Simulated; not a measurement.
# CeO2/CaF2: band offsets and transmission through a thin layer, part 4 of 5

Aim: the band alignment of CeO2/CaF2 and what a thin layer of the second crystal passes. The lead is CeO2 fluorite(111) and the layer set into it CaF2 fluorite(111), on a common net of side 3.861 Å (+0.0 % and -0.9 % against typed lattice constants near PBE's). Layer spacings come from each crystal relaxed along the normal on that net, and the joins take bond lengths estimated from both crystals. The first steps treat the bulk crystals alone.

PBE DFT, plane waves, PAW files (the session's first sound run).

So far. Step 6 (Transmission through the layer, stack CeO2 18 / CaF2 3 …): At the listed wavevectors the lead's channels close after -0.03 eV and open again at +1.93 eV (grid energies). At +2.13 eV, 0.2 eV over the upper of these grid energies, the mean transmission is 0.0073, and at -0.23 eV it is 0.24. In the worse lead the potential repeats within 4.1 meV, which the program lets pass.

## (8) T(E) of the stack, stack CeO2 18 / CaF2 9, barrier thickness 9.63 Å

Level of this step: PBE DFT, plane waves, PAW files; ballistic transmission by layer matching, the first crystal as both leads.

System of this step: CeO2 (18) / CaF2 (9). The cell holds 27 atoms: 12 O, 6 Ce, 6 F and 3 Ca. Its edges and angles: a = 3.861 Å, b = 3.861 Å, c = 28.581 Å, α = 90.0°, β = 90.0°, γ = 120.0°. Regions: 0: CeO2, 18 atoms (12 O and 6 Ce); 1: CaF2, 9 atoms (6 F and 3 Ca). The structure's axis is c.

A thicker layer on the same net, with the same lead.

Contents of input.yaml:

```yaml
crystal:
  lattice:
    - [3.861, 0.0, 0.0]
    - [-1.9305, 3.343724084, 0.0]
    - [0.0, 0.0, 28.5808375472]
  atoms:
    - { symbol: O, position: [0.0, 0.0, 0.0] }
    - { symbol: Ce, position: [0.3333333333, 0.6666666667, 0.0276248453] }
    - { symbol: O, position: [0.6666666667, 0.3333333333, 0.0552496905] }
    - { symbol: O, position: [0.3333333333, 0.6666666667, 0.1104742929] }
    - { symbol: Ce, position: [0.6666666667, 0.3333333333, 0.1380991381] }
    - { symbol: O, position: [0.0, 0.0, 0.1657239834] }
    - { symbol: O, position: [0.6666666667, 0.3333333333, 0.2209485857] }
    - { symbol: Ce, position: [0.0, 0.0, 0.248573431] }
    - { symbol: O, position: [0.3333333333, 0.6666666667, 0.2761982763] }
    - { symbol: O, position: [0.0, 0.0, 0.3314228786] }
    - { symbol: Ce, position: [0.3333333333, 0.6666666667, 0.3590477239] }
    - { symbol: O, position: [0.6666666667, 0.3333333333, 0.3866725691] }
    - { symbol: O, position: [0.3333333333, 0.6666666667, 0.4418971715] }
    - { symbol: Ce, position: [0.6666666667, 0.3333333333, 0.4695220167] }
    - { symbol: O, position: [0.0, 0.0, 0.497146862] }
    - { symbol: O, position: [0.6666666667, 0.3333333333, 0.5523714643] }
    - { symbol: Ce, position: [0.0, 0.0, 0.5799963096] }
    - { symbol: O, position: [0.3333333333, 0.6666666667, 0.6076211549] }
    - { symbol: F, position: [0.0, 0.0, 0.6631078998] }
    - { symbol: Ca, position: [0.3333333333, 0.6666666667, 0.6914258298] }
    - { symbol: F, position: [0.6666666667, 0.3333333333, 0.7197437599] }
    - { symbol: F, position: [0.3333333333, 0.6666666667, 0.7754926474] }
    - { symbol: Ca, position: [0.6666666667, 0.3333333333, 0.8038105774] }
    - { symbol: F, position: [0.0, 0.0, 0.8321285075] }
    - { symbol: F, position: [0.6666666667, 0.3333333333, 0.887877395] }
    - { symbol: Ca, position: [0.0, 0.0, 0.916195325] }
    - { symbol: F, position: [0.3333333333, 0.6666666667, 0.9445132551] }
kpoints:
  mp_grid: { grid: [8, 8, 1] }
scf:
  occupations: { method: fixed }
  max_iter: 120
hamiltonian:
  xc: pbe
output:
  eigenvalues: true
  transmission:
    leads: [[7, 10]]
    kpoints: [[0.0, 0.0], [0.2656, 0.2708]]
    e_range: [-1.5, 3.9]
    de: 0.07
  write_potential: true
  write_density: true
  volumetric_format: npy
```

Started as:

```console
> dft run input.yaml --threads 4 --pin off --max-ram 10240MiB --backend cpu --events-out ev --progress --plain --runs-dir out
```

Numbers of over 12 decimals in the logs are rounded to 6 here.

Log:

```text
[...]
Crystal: 27 atoms, lattice volume = 368.982 Å³
Basis set: ecut = 420 eV, 7283 PW (Γ)
Bands: 135, of which v1, the nominal top of the filled ones, is band 108 counted from 1 (107 counted from 0)
Symmetry: 12 space group operations
[...]
k-points: 10 of 64
[...]
k-point 9: bands = [... 104 lower, 8.6501, 8.7163, 8.7710, 8.7827, 10.8322, 10.8356, 10.8509, 10.8608, ... 23 higher]
--- Transmission ---
  basis      : 121 plane waves across, 46 finite elements along
  points     : 2, as listed
[...]
channels       : 0.000000e0 a spin
[...]
slowest decay  : 0.4715 /Å at (0.2656, 0.2708)
  junction   : crystal 0 to crystal 0, 8.85 to 34.28 Å
    transmission   : 0.000000e0 a spin
[...]
[key lines of the parts left out:]
SCF converged after 14 iterations
Free energy (F): -56613.963786 eV
Fermi energy:    8.866960 eV
```

It took 21 s on 4 threads of Arm Neoverse V2, shared host; peak memory 1.4 GiB.

At the listed wavevectors the lead's channels close after -0.03 eV and open again at +1.93 eV (grid energies). At +2.13 eV, 0.2 eV over the upper of these grid energies, the mean transmission is 2.1e-5, and at -0.23 eV it is 6.6e-7. In the worse lead the potential repeats within 4 meV, which the program lets pass.

## (9) Transmission through the layer, stack CeO2 18 / CaF2 12, barrier thickness 12.84 Å

System of this step: CeO2 (18) / CaF2 (12). The cell holds 30 atoms: 12 O, 6 Ce, 8 F and 4 Ca. Its edges and angles: a = 3.861 Å, b = 3.861 Å, c = 31.871 Å, α = 93.5°, β = 86.5°, γ = 120.0°. Regions: 0: CeO2, 18 atoms (12 O and 6 Ce); 1: CaF2, 12 atoms (8 F and 4 Ca). The structure's axis is c.

A thicker layer on the same net, with the same lead.

Contents of input.yaml:

```yaml
crystal:
  lattice:
    - [3.861, 0.0, 0.0]
    - [-1.9305, 3.343724084, 0.0]
    - [1.9305, -1.1145746947, 31.7928877612]
  atoms:
    - { symbol: O, position: [0.0, 0.0, 0.0] }
    - { symbol: Ce, position: [0.3250553686, 0.6749446314, 0.0248338943] }
    - { symbol: O, position: [0.6501107371, 0.3498892629, 0.0496677887] }
    - { symbol: O, position: [0.3002289921, 0.6997710079, 0.0993130238] }
    - { symbol: Ce, position: [0.6252843606, 0.3747156394, 0.1241469181] }
    - { symbol: O, position: [-0.0496602708, 0.0496602708, 0.1489808124] }
    - { symbol: O, position: [0.6004579842, 0.3995420158, 0.1986260475] }
    - { symbol: Ce, position: [-0.0744866473, 0.0744866473, 0.2234599418] }
    - { symbol: O, position: [0.2505687213, 0.7494312787, 0.2482938362] }
    - { symbol: O, position: [-0.0993130238, 0.0993130238, 0.2979390713] }
    - { symbol: Ce, position: [0.2257423448, 0.7742576552, 0.3227729656] }
    - { symbol: O, position: [0.5507977134, 0.4492022866, 0.3476068599] }
    - { symbol: O, position: [0.2009159683, 0.7990840317, 0.397252095] }
    - { symbol: Ce, position: [0.5259713369, 0.4740286631, 0.4220859894] }
    - { symbol: O, position: [-0.1489732946, 0.1489732946, 0.4469198837] }
    - { symbol: O, position: [0.5011449604, 0.4988550396, 0.4965651188] }
    - { symbol: Ce, position: [-0.173799671, 0.173799671, 0.5213990131] }
    - { symbol: O, position: [0.1512556975, 0.8487443025, 0.5462329074] }
    - { symbol: F, position: [-0.1987046002, 0.1987046002, 0.5961138007] }
    - { symbol: Ca, position: [0.1261430809, 0.8738569191, 0.6215707572] }
    - { symbol: F, position: [0.4509907621, 0.5490092379, 0.6470277136] }
    - { symbol: F, position: [0.1009519116, 0.8990480884, 0.6971442651] }
    - { symbol: Ca, position: [0.4257995928, 0.5742004072, 0.7226012215] }
    - { symbol: F, position: [-0.249352726, 0.249352726, 0.748058178] }
    - { symbol: F, position: [0.4006084235, 0.5993915765, 0.7981747295] }
    - { symbol: Ca, position: [-0.2745438953, 0.2745438953, 0.8236316859] }
    - { symbol: F, position: [0.0503037859, 0.9496962141, 0.8490886424] }
    - { symbol: F, position: [-0.2997350646, 0.2997350646, 0.8992051938] }
    - { symbol: Ca, position: [0.0251126166, 0.9748873834, 0.9246621503] }
    - { symbol: F, position: [0.3499602978, 0.6500397022, 0.9501191067] }
kpoints:
  mp_grid: { grid: [8, 8, 1] }
scf:
  occupations: { method: fixed }
  max_iter: 120
hamiltonian:
  xc: pbe
output:
  eigenvalues: true
  dos: { projected: true, e_range: [-5, 7], de: 0.05 }
  transmission:
    leads: [[7, 10]]
    kpoints: [[0.0, 0.0], [0.2656, 0.2708]]
    e_range: [-1.5, 3.9]
    de: 0.07
  write_potential: true
  write_density: true
  volumetric_format: npy
checkpoint:
  write: b12.run
  compress: false
  write_wavefunctions: false
```

Log:

```text
[...]
Ce: projections on atomic orbitals take those of the free atom [Kr 4d10] 4f1 5s2 5p6 5d1 6s2, of charge +0.00 (hamiltonian.pseudopotentials.projection_atoms); the dataset's partial waves leave at most 1.4e-5 of an orbital's norm unspanned inside its sphere
[...]
Crystal: 30 atoms, lattice volume = 410.450 Å³
Basis set: ecut = 420 eV, 8069 PW (Γ)
[...]
k-point 20: bands = [... 116 lower, 8.0907, 8.1237, 8.2170, 8.2317, 10.4349, 10.4552, 10.4742, 10.4897, ... 26 higher]
--- Transmission ---
  basis      : 121 plane waves across, 51 finite elements along
  points     : 2, as listed
[...]
channels       : 0.000000e0 a spin
[...]
slowest decay  : 0.4714 /Å at (0.2656, 0.2708)
  junction   : crystal 0 to crystal 0, 8.85 to 37.49 Å
    transmission   : 0.000000e0 a spin
[...]
[key lines of the parts left out:]
SCF converged after 14 iterations
Free energy (F): -60053.771837 eV
Fermi energy:    8.501465 eV
```

Elapsed: 48 s, on 4 threads; peak memory 2.1 GiB; 3.1 min of CPU time.

At the listed wavevectors the lead's channels close after -0.03 eV and open again at +1.93 eV (grid energies). At +2.13 eV, 0.2 eV over the upper of these grid energies, the mean transmission is 6.1e-7, and at -0.23 eV it is 1.6e-8. In the worse lead the potential repeats within 3.9 meV, which the program lets pass.

## (10) The series together

Times are for 4 threads of Arm Neoverse V2, shared host. The runs compared:

| no. | barrier thickness (Å) | potential step in the lower lead (meV) | time | memory (GiB) |
| --- | --- | --- | --- | --- |
| 1 | 3.2 | 4.1 | 21 s | 1.2 |
| 2 | 6.42 | 3.9 | 29 s | 1.5 |
| 3 | 9.63 | 4 | 21 s | 1.4 |
| 4 | 12.84 | 3.9 | 48 s | 2.1 |

The runs together. Table of transmission, mean over the listed wavevectors by energy, zero at the highest filled level on the SCF mesh:

| energy (eV) | 3.2 | 6.42 | 9.63 | 12.84 |
| --- | --- | --- | --- | --- |
| -1.430 | 0.188 | 0.00300 | 1.9e-4 | 1.1e-5 |
| -1.360 | 0.890 | 0.00352 | 2.3e-4 | 1.1e-5 |
| -1.220 | 0.0352 | 3.6e-4 | 1.1e-5 | 3.9e-8 |
| -1.150 | 0.0432 | 0.315 | 0.384 | 0.0181 |
| -1.010 | 0.198 | 0.00458 | 1.8e-4 | 7.1e-6 |
| -0.940 | 0.964 | 0.00472 | 1.8e-4 | 5.8e-6 |
| -0.800 | 0.582 | 0.00525 | 1.6e-4 | 2.7e-6 |
| -0.590 | 0.0148 | 2.4e-4 | 7.7e-6 | 2.7e-7 |
| -0.380 | 0.00185 | 1.8e-5 | 3.0e-10 | 7.3e-10 |
| -0.240 | 0.250 | 6.8e-6 | 4.9e-7 | 1.5e-8 |
| -0.170 | 0.205 | 1.6e-5 | 1.7e-6 | 1.9e-8 |
| -0.030 | 0.0556 | 1.2e-7 | 3.9e-7 | 5.0e-9 |
| 0.180 | 0 | 0 | 0 | 0 |
| 0.390 | 0 | 0 | 0 | 0 |
| 0.600 | 0 | 0 | 0 | 0 |
| 0.810 | 0 | 0 | 0 | 0 |
| 1.020 | 0 | 0 | 0 | 0 |
| 1.230 | 0 | 0 | 0 | 0 |
| 1.370 | 0 | 0 | 0 | 0 |
| 1.580 | 0 | 0 | 0 | 0 |
| 1.790 | 0 | 0 | 0 | 0 |
| 2.000 | 0.00792 | 6.4e-4 | 2.6e-5 | 6.7e-7 |
| 2.210 | 0.0544 | 5.0e-4 | 1.6e-5 | 5.1e-7 |
| 2.420 | 0.00244 | 1.3e-4 | 2.0e-6 | 9.8e-8 |
| 2.630 | 0.0706 | 9.1e-4 | 5.5e-5 | 2.1e-6 |
| 2.700 | 0.117 | 7.2e-4 | 4.0e-5 | 1.7e-6 |
| 2.770 | 0.0376 | 4.9e-4 | 2.6e-5 | 1.1e-6 |
| 2.980 | 8.0e-4 | 7.3e-7 | 5.1e-8 | 9.7e-10 |
| 3.190 | 0 | 0 | 0 | 0 |
| 3.400 | 0 | 0 | 0 | 0 |
| 3.610 | 0 | 0 | 0 | 0 |
| 3.820 | 0 | 0 | 0 | 0 |

## (11) Band offsets

This step: Band offsets by the line-up of averaged potentials, PBE DFT, plane waves, PAW files.

The middles of both crystals in the thickest stack are taken as bulk-like. The averaged potential there ties each bulk run's band edges to one scale.

Contents of align.yaml:

```yaml
offset:
  left: { bulk: { run: CeO2.run }, window: [5.529, 11.844], period: 3.1574 }
  right: { bulk: { run: CaF2.run }, window: [22.429, 26.71], period: 3.2121 }
  interface: { run: b12.run, axis: 3 }
```

Started as:

```console
> dft align-bands align.yaml -- --threads 4 --pin off
```

Log:

```text
valence offset -2.129 eV, conduction offset +3.176 eV (right less left)
  left: levels by pbe on the potential of pbe; from 5.53 to 11.84 Å its average varies by 0.0004 eV and climbs by +0.0000; the bulk's density to 0.00 %
  right: levels by pbe on the potential of pbe; from 22.43 to 26.71 Å its average varies by 0.0053 eV and climbs by +0.0001; the bulk's density to 0.00 %
  line-up +2.8218 eV
```

Run time: 0.09 s. Hardware: 4 threads.

This step gave:

```yaml
valence_band_offset: -2.129 eV
conduction_band_offset: 3.176 eV
line_up_of_the_mean_potentials: 2.822 eV
climb_of_the_potential_across_the_left_window: 3.47e-6 eV
climb_of_the_potential_across_the_right_window: 1.19e-4 eV
```

The valence offset is -2.13 eV. Inside the windows the averaged potential varies by 0.0053 eV at most, within the program's limit of 0.03 eV. By hand: the valence edge lies +4.973 eV from the mean potential in the first crystal and +0.023 eV in the second, and the means differ by +2.822 eV across the join, so the offset is (+0.023) − (+4.973) + (+2.822) = -2.129 eV.

## (12) The alignment as a diagram

This step: Band alignment, PBE DFT, plane waves, PAW files.

No new run: the edges on one scale.

The band alignment (eV, zero at the valence edge of the left side):

|  | conduction bottom | valence top |
| --- | --- | --- |
| CeO2 (PBE) | 1.89 | 0.00 |
| CaF2 (PBE) | 5.07 | -2.13 |

## (13) Relaxation

This step: PBE DFT, plane waves, PAW files.

The stack is relaxed at a fixed cell, since the spacings at the joins were only estimated. The total length stays as laid. The atoms in the middle of the lead are held.

Edit input.yaml of step 9 so:

```diff
@@ -43,16 +43,7 @@
   xc: pbe
+relax:
+  f_tol: 0.03
+  max_steps: 40
+  constraints: [{ sites: [3, 4, 5, 6, 7, 8, 9, 10, 11, 12, 13, 14] }]
 output:
-  eigenvalues: true
-  dos: { projected: true, e_range: [-5, 7], de: 0.05 }
-  transmission:
-    leads: [[7, 10]]
-    kpoints: [[0.0, 0.0], [0.2656, 0.2708]]
-    e_range: [-1.5, 3.9]
-    de: 0.07
-  write_potential: true
-  write_density: true
-  volumetric_format: npy
-checkpoint:
-  write: b12.run
-  compress: false
-  write_wavefunctions: false
+  forces: true
```

Started as:

```console
> dft run input.yaml --threads 4 --pin off --max-ram 10240MiB --backend cpu --events-out ev --progress --plain --runs-dir out
```

Log:

```text
[...]
Crystal: 30 atoms, lattice volume = 410.450 Å³
Basis set: ecut = 420 eV, 8069 PW (Γ), exchange–correlation on 54×54×432 points (8 copies of the dense FFT grid, shifted against one another)
Bands: 150, of which v1, the nominal top of the filled ones, is band 120 counted from 1 (119 counted from 0)
Symmetry: 4 space group operations
k-points: 21 of 64
[...]
SCF iter   1: F=—  HF=-60053.776761 eV  |F-HF|=—  |Δ(HF+E_count)|=         —  Δρ=4.26e-3  dr2=1.30e-1  ethr=1.77e-3  ⟨swp⟩=3.4  Hψ=9434  notcnv=0  defer=293
[...]
SCF iter  10: F=-60053.771475 eV  HF=-60053.771481 eV  |F-HF|=6.53e-6  |Δ(HF+E_count)|=   7.90e-6  Δρ=3.75e-5  dr2=1.10e-5  ethr=9.37e-9  ⟨swp⟩=3.2  Hψ=11945  notcnv=0
SCF 1 converged in 10 iterations: F = -60053.771475 eV  dr2 = 1.10e-5
[...]
relax step   1: F+E_penalty+E_count = -60053.77147477 eV  Δ(F+E_penalty+E_count) = +0.000e0 eV  max|allowed force component| = 6.046e-1 eV/Å  Δτ_max = 0.0000 Å  (10 SCF iters, dr2 threshold 2.25e-5 eV, accepted)
[...]
SCF iter  10: F=-60053.820943 eV  HF=-60053.820946 eV  |F-HF|=2.72e-6  |Δ(HF+E_count)|=   6.49e-6  Δρ=2.64e-5  dr2=3.88e-6  ethr=9.52e-9  ⟨swp⟩=3.0  Hψ=11582  notcnv=0
SCF 2 converged in 10 iterations: F = -60053.820943 eV  dr2 = 3.88e-6
relax step   2: F+E_penalty+E_count = -60053.82094332 eV  Δ(F+E_penalty+E_count) = -4.947e-2 eV  max|allowed force component| = 1.888e-1 eV/Å  Δτ_max = 0.0828 Å  (10 SCF iters, dr2 threshold 2.28e-5 eV, accepted)
SCF iter   1: F=—  HF=-60053.827510 eV  |F-HF|=—  |Δ(HF+E_count)|=         —  Δρ=1.57e-3  dr2=1.59e-2  ethr=7.32e-5  ⟨swp⟩=2.7  Hψ=4980  notcnv=0  defer=548
[...]
SCF iter  10: F=-60053.824174 eV  HF=-60053.824175 eV  |F-HF|=4.80e-7  |Δ(HF+E_count)|=   9.86e-7  Δρ=1.18e-5  dr2=8.96e-7  ethr=9.28e-10  ⟨swp⟩=3.2  Hψ=12119  notcnv=0
SCF 3 converged in 10 iterations: F = -60053.824174 eV  dr2 = 8.96e-7
relax step   3: F+E_penalty+E_count = -60053.82417426 eV  Δ(F+E_penalty+E_count) = -3.231e-3 eV  max|allowed force component| = 1.761e-1 eV/Å  Δτ_max = 0.0372 Å  (10 SCF iters, dr2 threshold 2.23e-6 eV, accepted)
[...]
relax step   4: F+E_penalty+E_count = -60053.82777790 eV  Δ(F+E_penalty+E_count) = -3.604e-3 eV  max|allowed force component| = 1.427e-2 eV/Å  Δτ_max = 0.0179 Å  (7 SCF iters, dr2 threshold 3.02e-6 eV, accepted)
[...]
SCF iter   5: F=-60053.827779 eV  HF=-60053.827779 eV  |F-HF|=6.80e-8  |Δ(HF+E_count)|=   1.37e-7  Δρ=4.07e-6  dr2=9.38e-8  ethr=4.17e-11  ⟨swp⟩=3.0  Hψ=13422  notcnv=0
SCF 5 converged in 5 iterations: F = -60053.827779 eV  dr2 = 9.38e-8
relax step   5: F+E_penalty+E_count = -60053.82777895 eV  Δ(F+E_penalty+E_count) = -1.052e-6 eV  max|allowed force component| = 1.430e-2 eV/Å  Δτ_max = 0.0000 Å  (5 SCF iters, accepted)
SCF converged after 5 iterations
Free energy (F): -60053.827779 eV
[...]
Internal energy: -60053.827779 eV  (E = F + TS)
E sigma→0 (E₀):  -60053.827779 eV
Fermi energy:    8.382473 eV
[...]
--- Forces (eV/Å), atoms counted from 1 ---
  atom   1  O      0.00000165    -0.00000095    -0.00367805
  atom   2  Ce    -0.00000182     0.00000105     0.01114441
  atom   3  O      0.00000057    -0.00000033     0.01152110
  atom   4  O      0.00000568    -0.00000328    -0.01569575
  atom   5  Ce     0.00000057    -0.00000033     0.06975881
  atom   6  O     -0.00000625     0.00000361    -0.00235240
  atom   7  O      0.00000577    -0.00000333     0.00589910
  atom   8  Ce     0.00000018    -0.00000011     0.00048966
  atom   9  O     -0.00000585     0.00000338    -0.00037286
  atom  10  O      0.00000585    -0.00000338     0.00037286
  atom  11  Ce    -0.00000018     0.00000011    -0.00048966
  atom  12  O     -0.00000577     0.00000333    -0.00589910
  atom  13  O      0.00000625    -0.00000361     0.00235240
  atom  14  Ce    -0.00000057     0.00000033    -0.06975881
  atom  15  O     -0.00000568     0.00000328     0.01569575
  atom  16  O     -0.00000057     0.00000033    -0.01152110
  atom  17  Ce     0.00000182    -0.00000105    -0.01114441
  atom  18  O     -0.00000165     0.00000095     0.00367805
  atom  19  F      0.00000039    -0.00000022     0.00408559
  atom  20  Ca    -0.00000013     0.00000008    -0.00060455
  atom  21  F      0.00000036    -0.00000021     0.01430403
  atom  22  F     -0.00000043     0.00000025    -0.01133739
  atom  23  Ca     0.00000026    -0.00000015    -0.00052507
  atom  24  F      0.00000020    -0.00000012     0.01053798
  atom  25  F     -0.00000020     0.00000012    -0.01053798
  atom  26  Ca    -0.00000026     0.00000015     0.00052507
  atom  27  F      0.00000043    -0.00000025     0.01133739
  atom  28  F     -0.00000036     0.00000021    -0.01430403
  atom  29  Ca     0.00000013    -0.00000008     0.00060455
  atom  30  F     -0.00000039     0.00000022    -0.00408559
  max |Σ_I F_I| component: 2.60e-18 eV/Å
--- Relaxed structure (5 steps of the walk, 5 accepted, 0 SCFs on fresh bases) ---
  F+E_penalty+E_count = -60053.82777895 eV   max|allowed force component| = 1.430e-2 eV/Å
  atoms:
    - { symbol: O, position: [-0.000300697, 0.000300697, 0.000902383] }
    - { symbol: Ce, position: [0.324849, 0.675151, 0.025454] }
    - { symbol: O, position: [0.649925, 0.350075, 0.050224] }
    - { symbol: O, position: [0.300229, 0.699771, 0.099313] }
    - { symbol: Ce, position: [0.625284, 0.374716, 0.124147] }
    - { symbol: O, position: [-0.049660, 0.049660, 0.148981] }
    - { symbol: O, position: [0.600458, 0.399542, 0.198626] }
    - { symbol: Ce, position: [-0.074487, 0.074487, 0.223460] }
    - { symbol: O, position: [0.250569, 0.749431, 0.248294] }
    - { symbol: O, position: [-0.099313, 0.099313, 0.297939] }
    - { symbol: Ce, position: [0.225742, 0.774258, 0.322773] }
    - { symbol: O, position: [0.550798, 0.449202, 0.347607] }
    - { symbol: O, position: [0.200916, 0.799084, 0.397252] }
    - { symbol: Ce, position: [0.525971, 0.474029, 0.422086] }
    - { symbol: O, position: [-0.148973, 0.148973, 0.446920] }
    - { symbol: O, position: [0.501330, 0.498670, 0.496009] }
    - { symbol: Ce, position: [-0.173593, 0.173593, 0.520779] }
    - { symbol: O, position: [0.151556, 0.848444, 0.545331] }
    - { symbol: F, position: [-0.199526, 0.199526, 0.598576] }
    - { symbol: Ca, position: [0.125830, 0.874170, 0.622511] }
    - { symbol: F, position: [0.450778, 0.549222, 0.647667] }
    - { symbol: F, position: [0.100718, 0.899282, 0.697845] }
    - { symbol: Ca, position: [0.425677, 0.574323, 0.722969] }
    - { symbol: F, position: [-0.249378, 0.249378, 0.748135] }
    - { symbol: F, position: [0.400634, 0.599366, 0.798098] }
    - { symbol: Ca, position: [-0.274421, 0.274421, 0.823264] }
    - { symbol: F, position: [0.050537, 0.949463, 0.848388] }
    - { symbol: F, position: [-0.299522, 0.299522, 0.898566] }
    - { symbol: Ca, position: [0.025426, 0.974574, 0.923722] }
    - { symbol: F, position: [0.350781, 0.649219, 0.947657] }
```

The job ended after 1.8 min (4 threads; peak memory 2.1 GiB).

The steps of the relaxation:

| step | energy less that of the first step (eV) | largest force component (eV/Å) |
| --- | --- | --- |
| 1 | 0.0000 | 0.6046 |
| 2 | -0.0495 | 0.1888 |
| 3 | -0.0527 | 0.1761 |
| 4 | -0.0563 | 0.0143 |
| 5 | -0.0563 | 0.0143 |

The atoms that moved most (Å):

| atom | dx | dy | dz | length |
| --- | --- | --- | --- | --- |
| F19 | 0.000 | 0.000 | 0.078 | 0.078 |
| F30 | 0.000 | 0.000 | -0.078 | 0.078 |
| Ca29 | 0.000 | 0.000 | -0.030 | 0.030 |
| Ca20 | 0.000 | 0.000 | 0.030 | 0.030 |
| O1 | 0.000 | 0.000 | 0.029 | 0.029 |
| O18 | 0.000 | 0.000 | -0.029 | 0.029 |
| F27 | 0.000 | 0.000 | -0.022 | 0.022 |
| F22 | 0.000 | 0.000 | 0.022 | 0.022 |

Numbers from this step:

| Quantity | Value |
| --- | --- |
| free energy | -60053.8278 eV |
| Fermi energy | 8.382 eV |

The largest force component on a free atom ends at 0.014 eV/Å.

[end of part 4 of 5]

[Logs are printed without paths, hosts, clocks, repeated set-up lines and the standing remarks that a program may print on its own settings, such as how far it seeks lower states.]

[Hosts, paths, dates, database ids (printed as entryN), source tags and the programs' standing remarks are cut or masked in the printed files.]
